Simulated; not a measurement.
# Calculated records

```json
{"subject": "Mg3Mn2Fe, from a guessed structure to a relaxed one", "lattice_ang": [[4.8493, 0.0, 0.0], [-2.4246, 4.1996, 0.0], [0.0, 0.0, 4.5832]], "atoms": [["Fe", 0.0, 1.0, 0.5], ["Mn", 0.3333, 0.6667, 0.5], ["Mn", 0.6667, 0.3333, 0.5], ["Mg", 1.0, 0.3278, 0.0], ["Mg", 0.6722, 0.6722, 0.0], ["Mg", 0.3278, 1.0, 0.0]], "method": "DFT, PBEsol, plane-wave PAW, files of the set soft_1, scalar-relativistic, ferromagnetic start, cell and ions relaxed at zero pressure; PAW set soft_1 (and 1 further level or step)", "program": "unnamed code", "settings_of_one_run": "cutoff 420 eV, 6×6×6 k-mesh, Fermi-Dirac occupations, smearing width 0.05 eV, collinear spin, PAW set soft 1, starting moments 3 4 4 0 0 0 μB", "cost": "2 runs, 44 s in all on 4 threads of AMD EPYC 9R45, shared host (the runs of this entry)", "notes": "In doubt: warnings of the run leave room for a lower electronic state, so energies may not be the lowest and differences between runs may mislead. The run is spin-polarised, with a total moment of 8.46 μB a cell (absolute 9.25). The program’s warnings: other magnetic order. Bands cross the Fermi level, so it is a metal or semimetal at this level. The program estimates, without running it, that another magnetic order lies lower than the one relaxed here.", "results": {"space_group_relaxed": "P-62m", "conventional_cell": "a = 4.849, b = 4.849, c = 4.583 Å; α = 90.0°, β = 90.0°, γ = 120.0°", "volume_per_atom": "15.56 Å³ (guess 16.21)", "total_moment": "8.46 μB in the cell of 6 atoms"}}
```

[Logs are printed without paths, hosts, clocks, repeated set-up lines and the standing remarks that a program may print on its own settings, such as how far it seeks lower states.]

[Hosts, paths, dates, database ids (printed as entryN), source tags and the programs' standing remarks are cut or masked in the printed files.]
